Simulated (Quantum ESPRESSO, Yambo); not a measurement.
Planning a run of Yambo 5.3.0 on CdI2 (1T monolayer). The input:

```
HF_and_locXC
gw0
dyson
ppa
em1d
rim_cut
rim_w
RandQpts= 3000000
RandGvec= 100 RL
CUTGeo= "slab z"
RandGvecW= 9 RL
EXXRLvcs= 94 Ry
VXCRLvcs= 376 Ry
Chimod= "HARTREE"
% BndsRnXp
 1 | 120 |
%
NGsBlkXp= 5.5 Ry
% LongDrXp
 1 | 1 | 0 |
%
% GbndRnge
 1 | 120 |
%
DysSolver= "n"
ExtendOut
PPAPntXp= 27.21138 eV
% QPkrange
 2 | 2 | 34 | 37 |
 4 | 4 | 34 | 37 |
 1 | 1 | 34 | 37 |
%
```

```sh
OMP_NUM_THREADS=2 mpirun -n 4 yambo -F gw1.in -J gw1 -C gw1 > gw1.log
```

The stored states that it reads are on a 6×6×1 mesh. The cell holds 3 atoms: 1 Cd and 2 I. Cell: a = 4.335 Å, b = 4.335 Å, c = 16.000 Å, α = 90.0°, β = 90.0°, γ = 120.0°. It derives from  ([{'formula': 'CdI2', 'spacegroup': 164, 'source': 'prototype of the bulk crystal'}]). Vacuum lies along c.

Estimate wall time and host memory on 4 MPI ranks of Arm Neoverse V2, shared host.

It took 4.4 min; on shared hardware allow 2.2 min to 8.8 min. Peak host memory was 6.6 GiB.

The screening grows as filled bands × empty bands × pairs of k points, times the square of the screening basis for the matrix.

[Paths, hosts, dates, memory and timing lines, banners, echoed tables and standing remarks are left out of the program output.]

[Logs are printed without paths, hosts, clocks, repeated set-up lines and the standing remarks that a program may print on its own settings, such as how far it seeks lower states.]

[Runs of the session that timed out or met a known fault of the program may be left out.]

[Hosts, paths, dates, database ids (printed as entryN), source tags and the programs' standing remarks are cut or masked in the printed files.]

[This study's Quantum ESPRESSO runs used version 7.5.]
